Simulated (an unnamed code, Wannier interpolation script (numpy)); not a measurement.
# Turning the moments of 2H NiI2 monolayer, part 2 of 2

The moments of 2H NiI2 monolayer are set along different axes. Does the Hall vector follow them, and does its size change?

unnamed code; PBE, plane waves, spinors with spin–orbit coupling; Wannier interpolation.

So far. Step 7 (Berry-phase sums): On the meshes from coarse to fine the spin Hall component z:xy at 100 K reads 0.362, 0.369 and 0.369 (hbar/e) e²/h. The last step changes it by under 1 %, so at the Fermi energy the sum has settled for this model.

### Step 8. The state with spin–orbit coupling, the unnamed code

Level of this step: PBE plane-wave DFT on spinors with spin-orbit coupling, norm-conserving fully relativistic potentials (unnamed code).

The moments are set along another axis, and the chain is run anew.

Starting order: parallel moments, majority spin along (1.00, 0.00, 0.00).

File input.yaml:

```yaml
crystal:
  lattice:
    - [3.841022342, 0.0, 0.0]
    - [-1.920511171, 3.3264229246, 0.0]
    - [0.0, 0.0, 16.41]
  atoms:
    - { symbol: Ni, position: [0.0, 0.0, 0.5], spin: 2.0, spin_axis: [1.0, 0.0, 0.0] }
    - { symbol: I, position: [0.3333333333, 0.6666666667, 0.6036468518] }
    - { symbol: I, position: [0.3333333333, 0.6666666667, 0.3963531482] }
kpoints:
  mp_grid: { grid: [6, 6, 1] }
  band_path:
    path:
      - [0.0, 0.0, 0.0]
      - [0.5, 0.0, 0.0]
      - [0.3333333333, 0.3333333333, 0.0]
      - [0.0, 0.0, 0.0]
    npoints: 15
scf:
  occupations: { method: fermi_dirac, width: 0.05 }
  n_extra_bands: 6
  max_iter: 120
hamiltonian:
  xc: pbe
  pseudopotentials: { kind: nc_fr }
magnetization:
  noncollinear: true
  spin_orbit: true
basis:
  ecutwfc: 1070.0
output:
  write_bands: true
  eigenvalues: true
checkpoint:
  write: ck
```

Launch:

```bash
> dft run input.yaml --threads 4 --pin off --max-ram 10240MiB --backend cpu --events-out ev --progress --plain --runs-dir out
```

Numbers of over 12 decimals in the logs are rounded to 6 here.

The program printed:

```text
[...]
Crystal: 3 atoms, lattice volume = 209.668 Å³
Basis set: ecut = 1070 eV, 16617 PW (Γ)
Bands: 38, of which v1, the nominal top of the filled ones, is band 32 counted from 1 (31 counted from 0)
Symmetry: 2 space group operations + 2 with time reversal
[...]
k-points: 13 of 36 (time reversal used)
[...]
k-point 0: bands = [... 28 lower, -0.4178, -0.4080, 0.2246, 0.2259, 0.3955, 0.3959, 2.8108, 2.9476, ... 2 higher]
  k-point 1: bands = [... 28 lower, -0.7455, -0.5547, -0.3895, -0.1370, -0.1113, 0.3295, 3.5715, 3.7343, ... 2 higher]
  k-point 2: bands = [... 28 lower, -1.0737, -0.7774, -0.6315, -0.5698, 0.0347, 0.3598, 2.8836, 3.0839, ... 2 higher]
  k-point 12: bands = [... 28 lower, -1.2517, -0.9816, -0.7364, -0.5769, -0.0033, 0.3284, 2.6955, 2.9265, ... 2 higher]
[key lines of the parts left out:]
SCF converged after 18 iterations
Magnetization: |M| = 1.8876 μB,  M = (+1.8876, +0.0000, +0.0000) μB
Free energy (F): -5269.338232 eV
Fermi energy:    -0.181330 eV
```

The job ended after 3.2 min (4 threads of Arm Neoverse N1, shared host; peak memory 2.7 GiB).

This step gave:

```
Fermi energy  : -0.1813 eV
magnetization : 1.888 μB
```

The run ends ferromagnetic, in the typed pattern.

### Step 9. Overlaps and projections

The Wannier step is made anew for this run.

Trial orbitals: Ni 4s, Ni 3d, I 5s and I 5p (28 spinor functions). The windows are counted from the Fermi energy of the run before: outer to 10.0 eV above it, frozen to 2.1 eV.

input.yaml, the sections that differ from step 8:

```yaml
kpoints:
  mp_grid: { grid: [6, 6, 1] }
checkpoint:
  read: ck
  post_process_only: true
output:
  wannier:
    kmesh: [4, 4, 1]
    projections:
      - { species: Ni, l: s, shell: 4 }
      - { species: Ni, l: d, shell: 3 }
      - { species: I, l: s, shell: 5 }
      - { species: I, l: p, shell: 5 }
    seedname: w
    disentanglement:
      window: [-14.13, 9.82]
      frozen_window: [-14.13, 1.97]
      conv_tol: 1.0e-07
      mix: 1.0
    minimise: true
    conv_tol: 1.0e-05
    max_iter: 1500
    write_tb: true
    ahc: { kmesh: [16, 16, 1], sigma_tolerance_s_per_cm: 10.0 }
# crystal, scf, hamiltonian, magnetization, basis: as in step 8
```

The program printed:

```text
[...]
Crystal: 3 atoms, lattice volume = 209.668 Å³
Basis set: ecut = 1070 eV, 16617 PW (Γ)
Bands: 38, of which v1, the nominal top of the filled ones, is band 32 counted from 1 (31 counted from 0)
Symmetry: 2 space group operations + 2 with time reversal
[...]
k-points: 13 of 36 (time reversal used)
Projection manifold: j_resolved (fully-relativistic pseudo-atomic orbitals)
[...]
--- Band table (eV; the first three rows and the last of 13) ---
  k-point 0: bands = [... 28 lower, -0.4178, -0.4080, 0.2246, 0.2259, 0.3955, 0.3959, 2.8108, 2.9476, ... 2 higher]
  k-point 1: bands = [... 28 lower, -0.7455, -0.5547, -0.3895, -0.1370, -0.1113, 0.3295, 3.5715, 3.7343, ... 2 higher]
  k-point 2: bands = [... 28 lower, -1.0737, -0.7774, -0.6315, -0.5698, 0.0347, 0.3598, 2.8836, 3.0839, ... 2 higher]
  k-point 12: bands = [... 28 lower, -1.2517, -0.9816, -0.7364, -0.5769, -0.0033, 0.3284, 2.6955, 2.9265, ... 2 higher]
[...]
[key lines of the parts left out:]
Magnetization: |M| = 1.8876 μB,  M = (+1.8876, +0.0000, +0.0000) μB
Free energy (F): -5269.338232 eV
Fermi energy:    -0.181330 eV
```

Run time: 2.7 min. Hardware: 4 threads; peak memory 2.2 GiB.

Numbers from this step:

| Property | Result |
| --- | --- |
| gauge-invariant spread | 29.83 Å² |
| total spread | 35.58 Å² |
| line searches of the spread | 48 |
| subspace iterations | 20 |

The run warns that some states missed the solver's threshold; the test on the path below shows whether that reached the model.

### Step 10. Berry-phase sums

The script again builds its own model from the overlaps and sums it.

File berry.in:

```
seed = w
model = projections
fermi_energy = -0.18133
temperature = 100
threads = 4
electrons = 24
moments = 1.121 0.000 0.000  0.197 0.000 -0.000  0.197 0.000 0.000
meshes = 48 48 1  104 104 1  156 156 1
reduce_mesh = true
outer_window = -14.13 9.15
frozen_window = -14.13 2.22
subspace_iterations = 15
spread_steps = 150
start = atomic
broadening = 0.2
plane = -0.5 -0.5 -0.0  1 0 0  0 1 0
plane_points = 61
node_window = 0.2
node_mesh = 14
tight_binding_limit = true
bands_file = bands.tsv
path = 0 0 0  0.5 -0 0  0.33333333 0.33333333 0  0 0 0
check_window = 1.5
```

Launch:

```bash
> python berry.py berry.in
```

The program printed:

```text
Wannier interpolation of Berry-phase quantities

 bands 58, functions 28, k-points 16 (4 4 1), neighbours 8
 states in the outer window: 46 to 49; frozen: 26 to 27
 subspace: Omega_I = 30.3274 A^2 after 15 iterations; least singular value of the projections 5.21e-01; spread descent 143 steps; share on the trial orbitals 0.9916
 total spread 36.2239 A^2
   n      centre (A)                     spread (A^2)
   1    0.0000   -0.0016    8.2050     2.9621
   2    0.0000   -0.0016    8.2050     2.9621
   3    0.0000    0.0001    8.2050     0.5560
   4    0.0000    0.0001    8.2050     0.5560
   5    0.0000   -0.0032    8.2050     0.5282
   6    0.0000   -0.0032    8.2050     0.5282
[...]
sums are averaged over 4 operations of the point group (2 with time reversal)
 Fermi level of the model for 24 electrons at 100 K: -0.1385 eV (+43 meV from the typed one)

 bands on the path within 1.5 eV of the Fermi level: miss against the run's own, r.m.s. 15.1 meV, largest 62 meV (779 levels)
 model ready after 5 s

 anomalous Hall conductivity at the Fermi level (S/cm)
   mesh            T = 0: yz          zx          xy    |  T: yz          zx          xy       seconds   points summed
   48   48    1         -0.1         0.0         0.0  |         0.0         0.0         0.0       1.7      2304
  104  104    1          0.0         0.0         0.0  |         0.0         0.0         0.0       2.2      2928
  156  156    1          0.0         0.0         0.0  |         0.0         0.0         0.0       4.6      6400
 mesh 48 48 1: spin Hall z:xy x:yz y:zx      66.8      -4.0       9.8; orbital     301.6     -73.0     122.0; Nernst   0.006   0.000   0.000
 mesh 104 104 1: spin Hall z:xy x:yz y:zx      65.5      -4.0       9.8; orbital     299.3     -72.9     121.6; Nernst   0.006   0.000   0.000
 mesh 156 156 1: spin Hall z:xy x:yz y:zx      65.5      -4.0       9.7; orbital     299.7     -72.9     121.7; Nernst   0.006   0.000   0.000
 without the off-diagonal position elements, mesh 104 104 1, at T:        -0.3         0.0         0.0
 largest part removed by the averaging on the shifted mesh 48 48 1 (noise of model and mesh): ahc 0, shc 1, ohc 3

 at the Fermi level, T = 100 K: states below 24.000, density of states 3.769 /eV a cell
 anomalous Nernst conductivity yz zx xy (A/(m K)):     0.006     0.000     0.000
 plasma energies xx yy zz (eV):    1.235    1.278    0.000
 spin moment of the model (muB):    1.911    0.000    0.000
 orbital moment about the atoms (muB):   0.2306   0.0000   0.0000
 spin Hall conductivity ((hbar/e) S/cm); rows current, columns field
   x         0.0        0.0        0.0
             0.0        0.0       -4.0
             0.0       -6.7        0.0
   y         0.0        0.0       16.6
             0.0        0.0        0.0
             9.7        0.0        0.0
   z         0.0       65.5        0.0
           -69.2        0.0        0.0
             0.0        0.0        0.0
 orbital (atom-centred) Hall conductivity ((hbar/e) S/cm); rows current, columns field
   x         0.0        0.0        0.0
             0.0        0.0      -72.9
             0.0     -104.0        0.0
   y         0.0        0.0       77.9
             0.0        0.0        0.0
           121.7        0.0        0.0
   z         0.0      299.7        0.0
          -275.0        0.0        0.0
             0.0        0.0        0.0
 Berry curvature dipole D_ab:   0.0000   0.0000  -0.0015   0.0000   0.0000   0.0000   0.0000   0.0000   0.0000

[...]
curvature map on 61 x 61 points: largest |Omega| x y z (A^2)        1.2        0.8        7.1

 touching points of neighbouring bands within 0.2 eV: 0 found (0 s; the search isn't exhaustive)
    k (fractional)              lower band  E-EF (eV)  Chern number

 done after 18 s
```

Run time: 18 s. Hardware: 4 threads; peak memory 0.13 GiB; 51 s of CPU time.

Counting electrons on the dense mesh moves the Fermi energy by +43 meV from the typed one; the mesh and smearing of the self-consistent run and the miss of the model all enter. All sums of the script use the moved value.

The model follows the run's bands within 1.5 eV of the Fermi energy to 15 meV r.m.s. and 62 meV at worst, inside the 50 and 400 meV that were set as limits.

The magnetic point group allows no Hall current in the plane, so the Hall and Nernst sums vanish at every filling.

### Step 11. Side by side

| run | Hall conductance, xy (e²/h) | Nernst conductance, xy (nA/K) | miss along the path near the Fermi energy, r.m.s. (eV) | core-minutes |
| --- | --- | --- | --- | --- |
| spin along (0.00, 0.00, 1.00) | 0.675 | -0.494 | 0.0141 | 21 |
| spin along (1.00, 0.00, 0.00) | 0 | 0 | 0.0151 | 25 |

### Step 12. Summary of results

```yaml
hall_conductance_xy_spin_along_0p00_0p00_1p00: 0.675 e²/h
hall_conductance_xy_spin_along_1p00_0p00_0p00: 0 e²/h
```

**Reading.** The sheet's Hall conductance is 0.675 e²/h with the spin along the normal and 0 e²/h with it in the plane, where the symmetry of this direction forbids it at every filling. The free energy is lowest for spin along (1.00, 0.00, 0.00), by 14 meV a cell; on these meshes that difference is a rough guide at best. Only the intrinsic part is computed; wherever there are carriers, scattering adds side-jump and skew parts of either sign. The typed magnetic state was kept; it was not shown to be the lowest, and a real sample may order otherwise. Without a Hubbard U, semilocal functionals describe the d shells of such compounds poorly.

[Logs and program files are shortened in this print: banners, set-up blocks, solver, clock and traceback lines can be left out without a mark of their own.]

[Logs are printed without paths, hosts, clocks, repeated set-up lines and the standing remarks that a program may print on its own settings, such as how far it seeks lower states.]

[Hosts, paths, dates, database ids (printed as entryN), source tags and the programs' standing remarks are cut or masked in the printed files.]

[Where a cell is said to come from a database of computed structures, the database is the Materials Project.]

[Lattice constants of own cells that a recipe calls measured were typed without a cited source.]
